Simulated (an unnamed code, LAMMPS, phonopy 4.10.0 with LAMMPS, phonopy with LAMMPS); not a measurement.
# CuSi3 (Fm-3m): what fitted potentials make of the phonons, part 2 of 4

How near do fitted potentials come to DFT for the vibrations of CuSi3 (Fm-3m)?

unnamed code; DFT PBEsol, scalar-relativistic, plane waves, PAW (first level; the others are named where they enter).

So far. Step 4 (Tight relaxation): The pressure is down to 0.003 GPa, small enough for phonons. Step 5 (Linear response in the unnamed code): The lowest mode on the 2×2×2 mesh, acoustic ones at Γ apart, is imaginary, 105i cm⁻¹.

The structure was built from a prototype and need not be the compound's stable phase.

### Step 6. Relaxing the cell, LAMMPS MEAM (Jelinek, AlSiMgCuFe)

A level has its own equilibrium cell, which is sought here. A fitted potential has no electrons, so forces cost next to nothing and the supercell can be larger; its curvature is only as good as its fit.

This step: MEAM (Jelinek, AlSiMgCuFe) interatomic potential (LAMMPS 22 Jul 2025).

The input, relax.py:

```python
import os
import numpy as np
from ase.io import read, write
from ase.calculators.lammpslib import LAMMPSlib
from ase.constraints import FixSymmetry
from ase.optimize import BFGS
from ase.filters import FrechetCellFilter

def calculator(label):
    return LAMMPSlib(lmpcmds=['pair_style meam', 'pair_coeff * * library.meam AlS SiS MgS CuS FeS AlSiMgCuFe.meam CuS SiS'],
                     atom_types={'Cu': 1, 'Si': 2}, lammps_header=['units metal', 'atom_style atomic', 'atom_modify map array sort 0 0'], log_file=label + '.lammps', keep_alive=True)

atoms = read('POSCAR')
atoms.set_constraint(FixSymmetry(atoms, symprec=1e-3))
atoms.calc = calculator('relax')
opt = BFGS(FrechetCellFilter(atoms), trajectory='relax.traj')
if not opt.run(fmax=0.002, steps=80):
    raise RuntimeError('relaxation not converged')
print('cell', atoms.cell.cellpar().round(4), 'volume per atom', round(atoms.get_volume() / len(atoms), 4))
```

The input, POSCAR:

```
Cu Si
 1.0000000000000000
    -3.0118475999813819   -0.0000000000000000    3.0118475999813819
     0.0000000000000000    3.0118475999813819    3.0118475999813819
    -3.0118475999813819    3.0118475999813819   -0.0000000000000000
 Cu  Si 
   1   3
Direct
 -0.0000000000000000  0.0000000000000000 -0.0000000000000000
  0.4999999999999999  0.4999999999999999  0.4999999999999998
  0.7500000000000001  0.7500000000000001  0.7499999999999997
  0.2500000000000000  0.2500000000000000  0.2499999999999999
```

On the command line:

```console
> python relax.py
```

The log of the run:

```text
[clock times left out]
Step          Energy          fmax
BFGS:    0      -16.195367        1.391262
BFGS:    1      -16.270618        1.134437
BFGS:    2      -16.430745        0.111059
BFGS:    3      -16.432477        0.010461
BFGS:    4      -16.432493        0.000113
cell [ 4.3871  4.3871  4.3871 60.     60.     60.    ] volume per atom 14.9267
```

The steps of the relaxation:

```
step  energy less that of the first step (eV)  volume (Å³)
   1                                   0.0000        54.64
   2                                  -0.0753        55.46
   3                                  -0.2354        59.24
   4                                  -0.2371        59.66
   5                                  -0.2371        59.71
```

```
conventional cell, symmetrised  before  after  change
                         a (Å)   6.024  6.204  +3.0 %
                         b (Å)   6.024  6.204  +3.0 %
                         c (Å)   6.024  6.204  +3.0 %
              volume (Å³/atom)   13.66  14.93  +9.3 %
```

The relaxed structure:

```xyz
4
Lattice="-3.1022 0.0000 3.1022 0.0000 3.1022 3.1022 -3.1022 3.1022 0.0000" Properties=species:S:1:pos:R:3 pbc="T T T"
Cu    0.0000    0.0000    0.0000
Si   -3.1022    3.1022    3.1022
Si   -4.6532    4.6532    4.6532
Si   -1.5511    1.5511    1.5511
```

Worked out from the results:

```
volume per atom : 14.93 Å³
```

Its volume is 9.3 % above that of the first level.

### Step 7. Forces on displaced supercells, LAMMPS MEAM (Jelinek, AlSiMgCuFe) (own cell)

Moving one atom of a 3×3×3 supercell by 0.03 Å and reading all forces gives a row of force constants; symmetry keeps the number of cells small.

The input, forces.py:

```python
import os
import numpy as np
from ase.io import read, write
from ase.calculators.lammpslib import LAMMPSlib
from glob import glob

def calculator(label):
    return LAMMPSlib(lmpcmds=['pair_style meam', 'pair_coeff * * library.meam AlS SiS MgS CuS FeS AlSiMgCuFe.meam CuS SiS'],
                     atom_types={'Cu': 1, 'Si': 2}, lammps_header=['units metal', 'atom_style atomic', 'atom_modify map array sort 0 0'], log_file=label + '.lammps', keep_alive=True)

forces = []
for name in sorted(glob('POSCAR-*')):
    atoms = read(name, format='vasp')
    atoms.calc = calculator(name.replace('POSCAR', 'disp'))
    forces.append(atoms.get_forces())
    print(name, 'energy', round(atoms.get_potential_energy(), 6), 'eV  largest force', round(float(abs(forces[-1]).max()), 5), 'eV/A', flush=True)
np.save('forces.npy', np.array(forces))
```

The input, POSCAR:

```
Cu Si
 1.0000000000000000
    -3.1021641000000013    0.0000000000000000    3.1021641000000009
     0.0000000000000000    3.1021641000000009    3.1021641000000018
    -3.1021641000000013    3.1021641000000000    0.0000000000000000
 Cu  Si 
   1   3
Direct
 -0.0000000000000000  0.0000000000000000  0.0000000000000000
  0.5000000000000000  0.4999999999999999  0.4999999999999999
  0.7500000000000001  0.7500000000000000  0.7499999999999999
  0.2500000000000000  0.2500000000000000  0.2500000000000000
```

The input, displace.py:

```python
import phonopy
from phonopy.interface.calculator import read_crystal_structure, write_supercells_with_displacements

cell, info = read_crystal_structure('POSCAR', interface_mode='vasp')
ph = phonopy.Phonopy(cell, supercell_matrix=[3, 3, 3], primitive_matrix='P')
ph.generate_displacements(distance=0.03)
write_supercells_with_displacements('vasp', ph.supercell, ph.supercells_with_displacements)
ph.save('phonopy_disp.yaml')
print(len(ph.supercells_with_displacements), 'displaced supercells of', len(ph.supercell), 'atoms')
```

On the command line:

```console
> python displace.py
> python forces.py
```

The log of the run:

```text
POSCAR-001 energy -443.675923 eV  largest force 0.06537 eV/A
POSCAR-002 energy -443.67239 eV  largest force 0.23217 eV/A
POSCAR-003 energy -443.673842 eV  largest force 0.16285 eV/A
```

The largest force components lie between 0.065 and 0.23 eV/Å.

### Step 8. Force constants by phonopy, LAMMPS MEAM (Jelinek, AlSiMgCuFe) (own cell)

Forces over shifts give the constants, symmetry fills in the rest, and the drift of the forces is removed so that the acoustic modes vanish at Γ. Only wavevectors that fit the supercell are exact.

The input, phonons.py:

```python
import numpy as np
import phonopy

ph = phonopy.load('phonopy_disp.yaml', produce_fc=False, is_nac=False)
f = np.load('forces.npy')
ph.forces = f - f.mean(axis=1, keepdims=True)
ph.produce_force_constants()
ph.symmetrize_force_constants()
ph.run_mesh([3, 3, 3], is_gamma_center=True)
for q, w, x in zip(ph.mesh.qpoints, ph.mesh.weights, ph.mesh.frequencies):
    print('q', np.round(q, 4), 'weight', w, 'THz', np.round(x, 3))
ph.run_mesh([15, 15, 15], is_gamma_center=True)
ph.run_thermal_properties(temperatures=[100, 300], cutoff_frequency=0.05)
for t, F, S, C in zip(*ph.thermal_properties.thermal_properties):
    print(f'T {t:.0f} K  F {F:.3f} kJ/mol  S {S:.3f} J/K/mol  Cv {C:.3f} J/K/mol')
```

On the command line:

```console
> python phonons.py
```

The log of the run:

```text
q [0. 0. 0.] weight 1 THz [-0.    -0.     0.     3.561  3.561  3.561 10.407 10.407 10.407 12.557
 12.557 12.557]
q [0.3333 0.     0.    ] weight 8 THz [ 2.419  2.419  3.435  3.667  3.667  4.712  7.785  9.275  9.275 11.211
 12.642 12.642]
q [0.3333 0.3333 0.    ] weight 6 THz [ 2.71   2.71   2.99   3.499  3.499  6.626  7.156  8.345  8.345 10.778
 12.716 12.716]
q [-0.3333  0.3333  0.    ] weight 12 THz [ 1.919  2.97   3.289  3.717  4.213  4.78   6.085  8.504  8.645 11.136
 12.197 12.612]
T 100 K  F 14.930 kJ/mol  S 36.150 J/K/mol  Cv 50.291 J/K/mol
T 300 K  F -0.912 kJ/mol  S 115.040 J/K/mol  Cv 88.587 J/K/mol
```

Numbers from this step:

```
share of modes beyond 3i cm⁻¹ on the dense interpolated mesh       : 0
mean frequency                                                     : 226.5 cm⁻¹
Debye temperature (second moment)                                  : 481 K
logarithmic mean frequency                                         : 190 cm⁻¹
lowest frequency on the path                                       : 0 cm⁻¹
highest optical zone-centre mode (no LO-TO term)                   : 418.9 cm⁻¹
lowest optical zone-centre mode                                    : 118.8 cm⁻¹
lowest mode on the q mesh (acoustic ones at the zone centre apart) : 64.01 cm⁻¹
zero-point energy per atom                                         : 42.11 meV
heat capacity at 300 K                                             : 22.15 J/(mol atoms K)
vibrational entropy at 300 K                                       : 28.77 J/(mol atoms K)
```

No LO-TO term; unit eigenvectors of the mass-weighted matrix. The modes at Γ (shares of kinetic energy by element, %):

```
mode  frequency (cm⁻¹)  symmetry  Cu %  Si %
   1               0.0       T1u    43    57
   2               0.0       T1u    43    57
   3               0.0       T1u    43    57
   4             118.8       T1u    56    44
   5             118.8       T1u    56    44
   6             118.8       T1u    56    44
   7             347.1       T2g     0   100
   8             347.1       T2g     0   100
   9             347.1       T2g     0   100
  10             418.8       T1u     1    99
  11             418.8       T1u     1    99
  12             418.8       T1u     1    99
```

Displacements in mode 6 (118.8 cm⁻¹), the largest set to 1:
```
Cu1  0.00  0.17  1.00
Si2  0.00 -0.09 -0.50
Si3  0.00 -0.15 -0.88
Si4  0.00 -0.15 -0.88
```

Displacements in mode 9 (347.1 cm⁻¹), the largest set to 1:
```
Cu1  0.00  0.00  0.00
Si2  0.00  0.00  0.00
Si3  0.24  0.68 -1.00
Si4 -0.24 -0.68  1.00
```

Frequencies (cm⁻¹) at each irreducible wavevector; negative means imaginary. Frequencies by wavevector:

```
   q (fractions)  star  mode 1  mode 2  mode 3  mode 4  mode 10  mode 11  mode 12
           0 0 0     1       0       0       0   118.8    418.9    418.9    418.9
      0.3333 0 0     8    80.7    80.7   114.6   122.3    373.9    421.7    421.7
 0.3333 0.3333 0     6    90.4    90.4   99.72   116.7    359.5    424.2    424.2
-0.3333 0.3333 0    12   64.01   99.06   109.7     124    371.4    406.8    420.7
```

Phonopy, no LO-TO term. Phonon branches along the path, in cm⁻¹:

```
    point  branch 1  branch 2  branch 3  branch 4  branch 9  branch 10  branch 11  branch 12
        Γ         0         0         0       119       347        419        419        419
  halfway        92        92       104       120       292        382        426        426
        X        23        23        86       126       303        315        421        421
  halfway        36        72        89       124       307        328        419        421
        U        55        97       114       124       291        356        413        421
jump to K        55        97       114       124       291        356        413        421
  halfway        56        79       111       117       320        399        412        419
        Γ         0         0         0       119       347        419        419        419
  halfway        64        64       113       124       320        395        422        422
        L       106       106       107       107       300        349        421        421
  halfway        86        96       111       112       287        378        402        424
        W       104       108       108       122       286        385        385        430
  halfway        71        81        93       122       301        344        412        426
        X        23        23        86       126       303        315        421        421
```

The phonon density of states has structure finer than the step of the table below, so its rows give means over 20 cm⁻¹, whole bins alone (the curve runs from -10 to 452 cm⁻¹). Peaks (cm⁻¹: height): Cu 118.0: 0.0982; Si 83.1: 0.0408, 123.8: 0.0399, 286.6: 0.0696, 423.3: 0.126.

Phonopy on the run's constants, 15x15x15 mesh, Gaussian sigma 3.3 cm-1. Phonon density of states against wavenumber; means over each step; values in 1/cm⁻¹/cell:

```
wavenumber (cm⁻¹)       Cu       Si
                0   1.8e-5   2.7e-5
               20   2.5e-4   4.9e-4
               40  0.00143  0.00302
               60  0.00573   0.0110
               80   0.0165   0.0340
              100   0.0368   0.0240
              120   0.0796   0.0287
              140  0.00480   0.0102
              160  0.00193   0.0153
              180  0.00132   0.0167
              200   4.3e-4   0.0131
              220   1.8e-4   0.0116
              240   1.3e-4   0.0124
              260   1.6e-4   0.0215
              280   2.5e-4   0.0501
              300   7.2e-5   0.0350
              320   1.9e-5   0.0110
              340   5.1e-5  0.00671
              360   7.6e-5   0.0131
              380   8.3e-5   0.0249
              400   8.6e-5   0.0259
              420   2.3e-4   0.0783
              440   4.4e-6  0.00320
```

Harmonic thermodynamic functions per atom, summed by phonopy over a mesh off the zone centre; melting is ignored. Thermodynamic functions:

```
T (K)  F_vib (meV/atom)  S (J/mol-atom/K)  C_V (J/mol-atom/K)
    0             42.11                 0                   0
   50             41.72             2.729               5.912
  100             38.68             9.043               12.57
  200             23.24             20.27               19.52
  300             -2.38             28.77               22.15
  400            -35.72             35.31               23.28
  500            -75.14             40.58               23.85
  600            -119.5             44.95               24.17
  700            -168.1              48.7               24.37
  800            -220.3             51.96                24.5
  900            -275.7             54.85               24.59
 1000            -333.9             57.45               24.66
```

The highest optical mode at Γ goes from 208 cm⁻¹ in the first level to 419 cm⁻¹, in a cell 9.3 % larger.

### Step 9. Side by side: unnamed-code PBEsol and LAMMPS MEAM (Jelinek, AlSiMgCuFe) (own cell)

Both runs label their modes, so like is set beside like.

Numbers from this step:

- root-mean-square difference: 161.5 cm⁻¹
- largest difference: 211.1 cm⁻¹
- root-mean-square difference on the path: 131.6 cm⁻¹
- largest difference on the path: 210.8 cm⁻¹

Optical modes, paired by symmetry label. Frequencies side by side, by row:

```
q (reciprocal lattice)  mode  unnamed PBEsol (cm⁻¹)  LAMMPS MEAM (Jelinek, AlSiMgCuFe) (own cell) (cm⁻¹)
                 0 0 0     4                   133                                                118.8
                 0 0 0     5                   133                                                118.8
                 0 0 0     6                   133                                                118.8
                 0 0 0     7                 164.2                                                347.1
                 0 0 0     8                 164.2                                                347.1
                 0 0 0     9                 164.2                                                347.1
                 0 0 0    10                 207.7                                                418.8
                 0 0 0    11                 207.7                                                418.8
                 0 0 0    12                 207.7                                                418.8
```

Lines: unnamed-code PBEsol. Phonon branches along the path, in cm⁻¹:

```
  point  branch 1  branch 2  branch 3  branch 4  branch 9  branch 10  branch 11  branch 12
      Γ         0         0         0       133       164        208        208        208
halfway       -50       -50        58        58       163        212        232        232
      X      -105      -105        56        95       141        232        248        248
halfway      -102       -98        60        88       170        223        247        251
      U       -94       -76       -30        64       196        206        246        251
      K       -94       -76       -30        64       196        206        246        251
halfway       -64       -53       -40        47       163        224        225        228
      Γ         0         0         0       133       164        208        208        208
halfway       -36       -36       -33        89       172        220        220        220
      L       -82       -56       -56        22       179        224        227        227
halfway       -76       -75       -68        62       181        222        230        248
      W       -69       -69       -60        70       211        219        219        261
halfway       -98       -91        64        70       184        220        240        256
      X      -105      -105        56        95       141        232        248        248
```

The same for LAMMPS MEAM (Jelinek, AlSiMgCuFe) (own cell):

```
point  branch 1  branch 2  branch 3  branch 4  branch 9  branch 10  branch 11  branch 12
    Γ         0         0         0       119       347        419        419        419
    X        23        23        86       126       303        315        421        421
    U        55        97       114       124       291        356        413        421
    K        55        97       114       124       291        356        413        421
    Γ         0         0         0       119       347        419        419        419
    L       106       106       107       107       300        349        421        421
    W       104       108       108       122       286        385        385        430
    X        23        23        86       126       303        315        421        421
```

Differences on the mesh leave out the acoustic modes at Γ and count each listed wavevector once.

The two meshes share Γ alone, where the optical modes differ by 211.1 cm⁻¹ at most.

(Continued in part 3 of 4.)

[Host names and launcher messages were left out of these logs when they were recorded.]

[Logs are printed without paths, hosts, clocks, repeated set-up lines and the standing remarks that a program may print on its own settings, such as how far it seeks lower states.]

[Hosts, paths, dates, database ids (printed as entryN), source tags and the programs' standing remarks are cut or masked in the printed files.]
